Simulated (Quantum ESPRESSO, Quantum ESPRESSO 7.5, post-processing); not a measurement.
## 1T-HfS2, 2 layers, AA stacking, stepped through the field along the normal

What law, if any, do the results for 1T-HfS2, 2 layers, AA stacking follow against the field along the normal?

Method: plane-wave DFT, PBE, GBRV ultrasoft pseudopotentials (geometry by pw.x at PBE-D3(BJ), GBRV ultrasoft), in Quantum ESPRESSO 7.5.

This is a report of a sequence of runs, with most program output left out.

### 1. The starting structure

The cell holds 6 atoms: 4 S and 2 Hf. Its edges and angles: a = 3.640 Å, b = 3.640 Å, c = 26.624 Å, α = 90.0°, β = 90.0°, γ = 120.0°. It derives from HfS2. Vacuum lies along c.

Set-up: Cell and atoms are relaxed without a field with a D3(BJ) correction and then held. Sawtooth field with dipole correction, 17 Å of vacuum in the starting cell, Fermi-Dirac smearing of 0.002 Ry; bands along a path at each field.

Members -0.05, 0.1, -0.1, 0.2, -0.2, 0.3 and -0.3 took the same steps and show in the table alone.

### 2. Relaxing cell and ions of the reference

What the set-up leaves free in this member is relaxed.

ref.relax.in

```
&control
  prefix = 'ref.relax'
  outdir = './out'
  pseudo_dir = './pseudo'
  nstep = 80
  forc_conv_thr = 0.0004
  calculation = 'vc-relax'
  etot_conv_thr = 1e-06
/
&system
  ibrav = 0
  nat = 6
  ntyp = 2
  ecutwfc = 50
  ecutrho = 250
  vdw_corr = 'grimme-d3'
  dftd3_version = 4
  occupations = 'smearing'
  smearing = 'fd'
  degauss = 0.004
/
&electrons
  conv_thr = 1e-09
  mixing_beta = 0.4
  electron_maxstep = 120
  mixing_mode = 'plain'
/
&ions
/
&cell
  cell_dofree = '2Dxy'
  press_conv_thr = 0.3
/
ATOMIC_SPECIES
  S   32.0600  s_pbe_v1.4.uspp.F.UPF
  Hf  178.4900  hf_pbe_v1.uspp.F.UPF
CELL_PARAMETERS angstrom
  3.64000000000000 0.00000000000000 0.00000000000000
  -1.82000000000000 3.15233246977536 0.00000000000000
  0.00000000000000 0.00000000000000 26.62431838148349
ATOMIC_POSITIONS crystal
  S   0.666666666700 0.333333333300 0.319256999492
  Hf  0.000000000000 0.000000000000 0.379580782147
  S   0.333333333300 0.666666666700 0.439904564801
  S   0.666666666700 0.333333333300 0.560095435199
  Hf  0.000000000000 0.000000000000 0.620419217853
  S   0.333333333300 0.666666666700 0.680743000508
K_POINTS automatic
  12 12 1 0 0 0
```

On the command line:

```console
OMP_NUM_THREADS=1 mpirun -n 4 pw.x -nk 4 -in ref.relax.in > ref.relax.out
```

Elapsed: 29 min, on 4 MPI ranks of Arm Neoverse V1, shared host; peak memory 1.6 GiB; 1.9 h of CPU time.

The steps of the relaxation (22 of 25):

| step | energy less that of the first step (eV) | largest force (eV/Å) | volume (Å³) |
| --- | --- | --- | --- |
| 1 | 0.0000 | 1.7799 | 305.50 |
| 2 | -0.2741 | 1.3471 | 302.32 |
| 3 | -0.4744 | 0.8388 | 299.12 |
| 4 | -0.5719 | 0.0534 | 295.12 |
| 6 | -0.5809 | 0.1424 | 297.83 |
| 7 | -0.5855 | 0.1307 | 299.76 |
| 8 | -0.5885 | 0.0688 | 301.71 |
| 9 | -0.5890 | 0.0367 | 301.89 |
| 10 | -0.5894 | 0.0606 | 301.83 |
| 11 | -0.5898 | 0.0805 | 301.74 |
| 12 | -0.5907 | 0.1009 | 301.64 |
| 14 | -0.5940 | 0.1485 | 301.40 |
| 15 | -0.5971 | 0.1775 | 301.23 |
| 16 | -0.6018 | 0.2062 | 300.99 |
| 17 | -0.6086 | 0.2395 | 300.74 |
| 18 | -0.6169 | 0.2631 | 300.50 |
| 19 | -0.6215 | 0.2322 | 300.33 |
| 20 | -0.6252 | 0.1998 | 300.65 |
| 22 | -0.6312 | 0.0110 | 301.55 |
| 23 | -0.6313 | 0.0023 | 301.59 |
| 24 | -0.6313 | 0.0011 | 301.58 |
| 25 | -0.6325 | 0.0013 | 301.58 |

| cell as run | before | after | change |
| --- | --- | --- | --- |
| a (Å) | 3.640 | 3.617 | -0.6 % |
| b (Å) | 3.640 | 3.617 | -0.6 % |

The atoms that moved most (Å, along periodic axes as changes of fractional coordinates times the final cell, across vacuum about the mean position):

| atom | dx | dy | dz | length |
| --- | --- | --- | --- | --- |
| S6 | 0.000 | 0.000 | -0.456 | 0.456 |
| S1 | 0.000 | 0.000 | 0.456 | 0.456 |
| Hf2 | 0.000 | 0.000 | 0.304 | 0.304 |
| Hf5 | 0.000 | 0.000 | -0.304 | 0.304 |
| S4 | 0.000 | 0.000 | -0.148 | 0.148 |
| S3 | 0.000 | 0.000 | 0.148 | 0.148 |

The relaxed structure:

```xyz
6
Lattice="3.6166 0.0000 0.0000 -1.8083 3.1320 0.0000 0.0000 0.0000 26.6243" Properties=species:S:1:pos:R:3
S     1.8083    1.0440    8.9557
Hf    0.0000    0.0000   10.4097
S     0.0000    2.0880   11.8604
S     1.8083    1.0440   14.7639
Hf    0.0000    0.0000   16.2147
S     0.0000    2.0880   17.6686
```

 The last row is no step: it is a fresh SCF in the final cell with a new plane-wave basis, -1 meV from the row before.

Read from the output:

| Property | Result |
| --- | --- |
| free energy | -5648.2477 eV |
| Fermi energy | 0.2457 eV |

### 3. Self-consistent run, 0 V/Å

The self-consistent run of this member.

Level of this step: plane-wave DFT, PBE, GBRV ultrasoft pseudopotentials (Quantum ESPRESSO 7.5).

m0.scf.in

```
&control
  prefix = 'm0.scf'
  outdir = './out'
  pseudo_dir = './pseudo'
  calculation = 'scf'
  tprnfor = .true.
  tefield = .true.
  dipfield = .true.
/
&system
  ibrav = 0
  nat = 6
  ntyp = 2
  ecutwfc = 40
  ecutrho = 200
  occupations = 'smearing'
  smearing = 'fd'
  degauss = 0.002
  edir = 3
  emaxpos = 0.97
  eopreg = 0.04
  eamp = 0.0
  nbnd = 30
/
&electrons
  conv_thr = 1e-09
  mixing_beta = 0.4
  electron_maxstep = 120
  mixing_mode = 'plain'
/
ATOMIC_SPECIES
  S   32.0600  s_pbe_v1.4.uspp.F.UPF
  Hf  178.4900  hf_pbe_v1.uspp.F.UPF
CELL_PARAMETERS angstrom
  3.61657415000000 0.00000000000000 0.00000000000000
  -1.80828707500000 3.13204508900000 0.00000000000000
  0.00000000000000 0.00000000000000 26.62431838100000
ATOMIC_POSITIONS crystal
  S   0.666666666700 0.333333333300 0.336373307300
  Hf  0.000000000000 0.000000000000 0.390983261900
  S   0.333333333300 0.666666666700 0.445473990700
  S   0.666666666700 0.333333333300 0.554526009300
  Hf  0.000000000000 0.000000000000 0.609016738100
  S   0.333333333300 0.666666666700 0.663626692700
K_POINTS automatic
  12 12 1 0 0 0
```

On the command line:

```console
OMP_NUM_THREADS=1 mpirun -n 4 pw.x -nk 4 -in m0.scf.in > m0.scf.out
```

Elapsed: 3.4 min, on 4 MPI ranks; peak memory 1.2 GiB.

Numbers from this step:

- free energy: -5646.6019 eV
- Fermi energy: 0.2195 eV
- dipole along the normal: 0 e·Å
- valence top, on the run's zero: -0.3283 eV
- conduction bottom, on the run's zero: 0.8601 eV
- gap by band count: 1.188 eV

### 4. Potential by pp.x, 0 V/Å

plot_num = 11 writes the bare and Hartree potential, from which vacuum levels or, in a crystal, the mean potential are read.

m0.pot.in

```
&inputpp
  prefix = 'm0.scf'
  outdir = './out'
  filplot = 'm0.pot.dat'
  plot_num = 11
/
```

On the command line:

```console
OMP_NUM_THREADS=1 mpirun -n 4 pp.x -in m0.pot.in > m0.pot.out
```

Wall time 1.3 s (4 MPI ranks); peak memory 0.19 GiB.

Numbers from this step:

```
slope of the potential above                                          : 2.24e-5 eV/Å
upper vacuum line continued to the top atoms, over the valence top    : 6.366 eV
slope of the potential below                                          : -2.42e-5 eV/Å
lower vacuum line continued to the bottom atoms, over the valence top : 6.366 eV
vacuum level at the upper face over the valence top of the mesh       : 6.366 eV
vacuum level at the lower face over the valence top of the mesh       : 6.366 eV
```

The potential energy, planar mean oscillates, so the rows of the table below give means over windows of 1 Å about each position, cut where the curve ends. Its maxima inside the range that stand out by 2 % of the span (Å: eV): 10.4: -4.94, 13.3: 5.51, 16.2: -4.94. Its minima: 9.0: -9.35, 11.8: -9.43, 14.9: -9.43, 17.6: -9.35.

Electrostatic potential energy of an electron, with the sawtooth; zero at the highest filled level of the SCF mesh. The potential energy, planar mean by z; means over each step:

| z (Å) | potential energy, planar mean (eV) |
| --- | --- |
| 0 | 6.37 |
| 1 | 6.37 |
| 2 | 6.37 |
| 3 | 6.37 |
| 4 | 6.37 |
| 5 | 6.37 |
| 6 | 6.36 |
| 7 | 6.24 |
| 8 | 3.47 |
| 9 | -7.37 |
| 10 | -5.26 |
| 11 | -5.64 |
| 12 | -6.31 |
| 13 | 4.44 |
| 14 | 1.39 |
| 15 | -7.65 |
| 16 | -5.20 |
| 17 | -6.22 |
| 18 | -4.19 |
| 19 | 5.46 |
| 20 | 6.33 |
| 21 | 6.36 |
| 22 | 6.37 |
| 23 | 6.37 |
| 24 | 6.37 |
| 25 | 6.37 |
| 26 | 6.37 |

### 5. Bands along a path, 0 V/Å

Bands along a path place the edges.

m0.bands.in is the input of step 3 with these lines changed:

```diff
@@ -1,7 +1,6 @@
 &control
-  prefix = 'm0.scf'
+  prefix = 'm0.bands'
   outdir = './out'
   pseudo_dir = './pseudo'
-  calculation = 'scf'
-  tprnfor = .true.
+  calculation = 'bands'
   tefield = .true.
@@ -25,6 +24,6 @@
 &electrons
-  conv_thr = 1e-09
+  conv_thr = 1e-07
   mixing_beta = 0.4
   electron_maxstep = 120
-  mixing_mode = 'plain'
+  mixing_mode = 'local-TF'
 /
@@ -44,3 +43,7 @@
   S   0.333333333300 0.666666666700 0.663626692700
-K_POINTS automatic
-  12 12 1 0 0 0
+K_POINTS crystal_b
+4
+  0.0000000000 0.0000000000 0.0000000000 10
+  0.5000000000 0.0000000000 0.0000000000 10
+  0.3333333333 0.3333333333 0.0000000000 10
+  0.0000000000 0.0000000000 0.0000000000 1
```

On the command line:

```console
cp -r out/m0.scf.save out/m0.bands.save
cp out/m0.scf.xml out/m0.bands.xml
OMP_NUM_THREADS=1 mpirun -n 4 pw.x -nk 4 -in m0.bands.in > m0.bands.out
```

It took 45 s on 4 MPI ranks; peak memory 0.46 GiB.

Numbers from this step:

```
conduction bottom, on the run's zero : 0.8600 eV
```

Band numbers count within the set of bands kept for display. Electronic bands along the path, in eV, zero at the highest filled level of the SCF mesh; v1 is the highest filled band, c1 the lowest empty one:

| point | v4 | v3 | v2 | v1 | c1 | c2 | c3 | c4 |
| --- | --- | --- | --- | --- | --- | --- | --- | --- |
| Γ | -0.08 | -0.08 | 0.00 | 0.00 | 2.06 | 2.06 | 2.09 | 2.09 |
| halfway | -0.99 | -0.87 | -0.75 | -0.40 | 1.63 | 1.67 | 3.34 | 3.38 |
| M | -1.61 | -1.16 | -1.04 | -1.01 | 1.19 | 1.26 | 4.19 | 4.19 |
| halfway | -2.06 | -1.83 | -1.52 | -1.25 | 2.01 | 2.15 | 3.91 | 3.94 |
| K | -1.99 | -1.80 | -1.80 | -1.68 | 2.77 | 2.88 | 3.52 | 3.52 |
| halfway | -1.61 | -1.58 | -0.68 | -0.55 | 2.33 | 2.45 | 2.58 | 2.76 |
| Γ | -0.08 | -0.08 | 0.00 | 0.00 | 2.06 | 2.06 | 2.09 | 2.09 |

Along this path the valence top lies at Γ and the conduction bottom at M.

### 6. Ground state, 0.05 V/Å

m1.scf.in is the input of step 3 with these lines changed:

```diff
@@ -1,3 +1,3 @@
 &control
-  prefix = 'm0.scf'
+  prefix = 'm1.scf'
   outdir = './out'
@@ -21,3 +21,3 @@
   eopreg = 0.04
-  eamp = 0.0
+  eamp = 0.00097235
   nbnd = 30
@@ -29,2 +29,3 @@
   mixing_mode = 'plain'
+  startingpot = 'file'
 /
```

On the command line:

```console
cp -r out/m0.scf.save out/m1.scf.save
OMP_NUM_THREADS=1 mpirun -n 4 pw.x -nk 4 -in m1.scf.in > m1.scf.out
```

Run time: 2.7 min. Hardware: 4 MPI ranks; peak memory 0.99 GiB.

This step gave:

```
free energy                    : -5646.6026 eV
Fermi energy                   : 0.2355 eV
dipole along the normal        : 0.02961 e·Å
valence top, on the run's zero : -0.3116 eV
gap by band count              : 1.172 eV
```

### 7. Self-consistent run, 0.4 V/Å

m9.scf.in is the input of step 6 with these lines changed:

```diff
@@ -1,3 +1,3 @@
 &control
-  prefix = 'm1.scf'
+  prefix = 'm9.scf'
   outdir = './out'
@@ -21,3 +21,3 @@
   eopreg = 0.04
-  eamp = 0.00097235
+  eamp = 0.00777876
   nbnd = 30
```

On the command line:

```console
cp -r out/m0.scf.save out/m9.scf.save
OMP_NUM_THREADS=1 mpirun -n 4 pw.x -nk 4 -in m9.scf.in > m9.scf.out
```

Wall time 4.9 min (4 MPI ranks); peak memory 0.94 GiB; 20 min of CPU time.

Numbers from this step:

```
free energy                          : -5646.6493 eV
Fermi energy                         : 0.3199 eV
dipole along the normal              : 0.2373 e·Å
valence top, on the run's zero       : -0.08702 eV
conduction bottom, on the run's zero : 0.7457 eV
gap by band count                    : 0.8327 eV
```

### 8. Self-consistent run, -0.4 V/Å

m10.scf.in is the input of step 7 with these lines changed:

```diff
@@ -1,3 +1,3 @@
 &control
-  prefix = 'm9.scf'
+  prefix = 'm10.scf'
   outdir = './out'
@@ -21,3 +21,3 @@
   eopreg = 0.04
-  eamp = 0.00777876
+  eamp = -0.00777876
   nbnd = 30
```

On the command line:

```console
cp -r out/m0.scf.save out/m10.scf.save
OMP_NUM_THREADS=1 mpirun -n 4 pw.x -nk 4 -in m10.scf.in > m10.scf.out
```

It took 4.6 min on 4 MPI ranks; peak memory 1.3 GiB.

This step gave:

```
Fermi energy                         : 0.1827 eV
dipole along the normal              : -0.2373 e·Å
valence top, on the run's zero       : -0.2242 eV
conduction bottom, on the run's zero : 0.6085 eV
```

### 9. The series side by side

The series in one table, energies over the lowest:

| the field along the normal | dipole (e Å) | gap along the path (eV) | upper vacuum line at the top atoms, over the zero (eV) | lower vacuum line at the bottom atoms, over the zero (eV) | energy (eV) |
| --- | --- | --- | --- | --- | --- |
| -0.4 V/Å | -0.2373 | 0.8325 | 6.349 | 6.045 | 0.0000 |
| -0.3 V/Å | -0.1779 | 0.936 | 6.359 | 6.131 | 0.0208 |
| -0.2 V/Å | -0.1185 | 1.038 | 6.369 | 6.218 | 0.0356 |
| -0.1 V/Å | -0.05919 | 1.133 | 6.377 | 6.302 | 0.0445 |
| -0.05 V/Å | -0.02963 | 1.172 | 6.377 | 6.339 | 0.0467 |
| 0 V/Å | -0 | 1.188 | 6.366 | 6.366 | 0.0474 |
| 0.05 V/Å | 0.02961 | 1.171 | 6.339 | 6.377 | 0.0467 |
| 0.1 V/Å | 0.05919 | 1.133 | 6.302 | 6.377 | 0.0445 |
| 0.2 V/Å | 0.1186 | 1.039 | 6.217 | 6.37 | 0.0356 |
| 0.3 V/Å | 0.1779 | 0.9361 | 6.131 | 6.359 | 0.0208 |
| 0.4 V/Å | 0.2373 | 0.8326 | 6.045 | 6.35 | 0.0000 |

### 10. The arithmetic

4πα/A = 180.95 × 0.5920 e Å²/V / 11.327 Å² = 9.46 Å.

In linear response the energy changes by −(p₀ + p)E/2: at 0.2 V/Å, −(-0.0000 + 0.1186) × 0.2/2 = -0.0119 eV; the runs give -0.0119 eV.

### 11. Results

| Property | Result |
| --- | --- |
| 4πα/A from the weak fields | 9.46 Å |
| gap along the path, at -0.4 V/Å and at 0.4 V/Å | 0.83, 0.83 eV |
| upper vacuum line at the top atoms, over the zero, at -0.4 V/Å and at 0.4 V/Å | 6.35, 6.04 eV |
| lower vacuum line at the bottom atoms, over the zero, at -0.4 V/Å and at 0.4 V/Å | 6.04, 6.35 eV |

What this shows: The series holds 11 members; 4πα/A from the weak fields: 9.46 Å (PBE, GBRV ultrasoft). The strongest fields leave the weak-field line by 0.2 % of the induced dipole. From -0.4 V/Å to 0.4 V/Å the gap along the path goes from 0.83 to 0.83 eV by way of 1.19 at 0 V/Å. From -0.4 V/Å to 0.4 V/Å the upper vacuum line at the top atoms, over the zero goes from 6.35 to 6.04 eV by way of 6.38 at -0.05 V/Å. From -0.4 V/Å to 0.4 V/Å the lower vacuum line at the bottom atoms, over the zero goes from 6.04 to 6.35 eV by way of 6.38 at 0.1 V/Å. Ions are held; semilocal gaps are too small; in strong fields empty levels can belong to the vacuum; one stacking.

[Logs are printed without paths, hosts, clocks, repeated set-up lines and the standing remarks that a program may print on its own settings, such as how far it seeks lower states.]

[Hosts, paths, dates, database ids (printed as entryN), source tags and the programs' standing remarks are cut or masked in the printed files.]

[Maps of the electrostatic potential energy from the unnamed code leave out the sawtooth potential of an applied field or a dipole correction, so their vacuum need not be flat; planar profiles and work functions include it.]
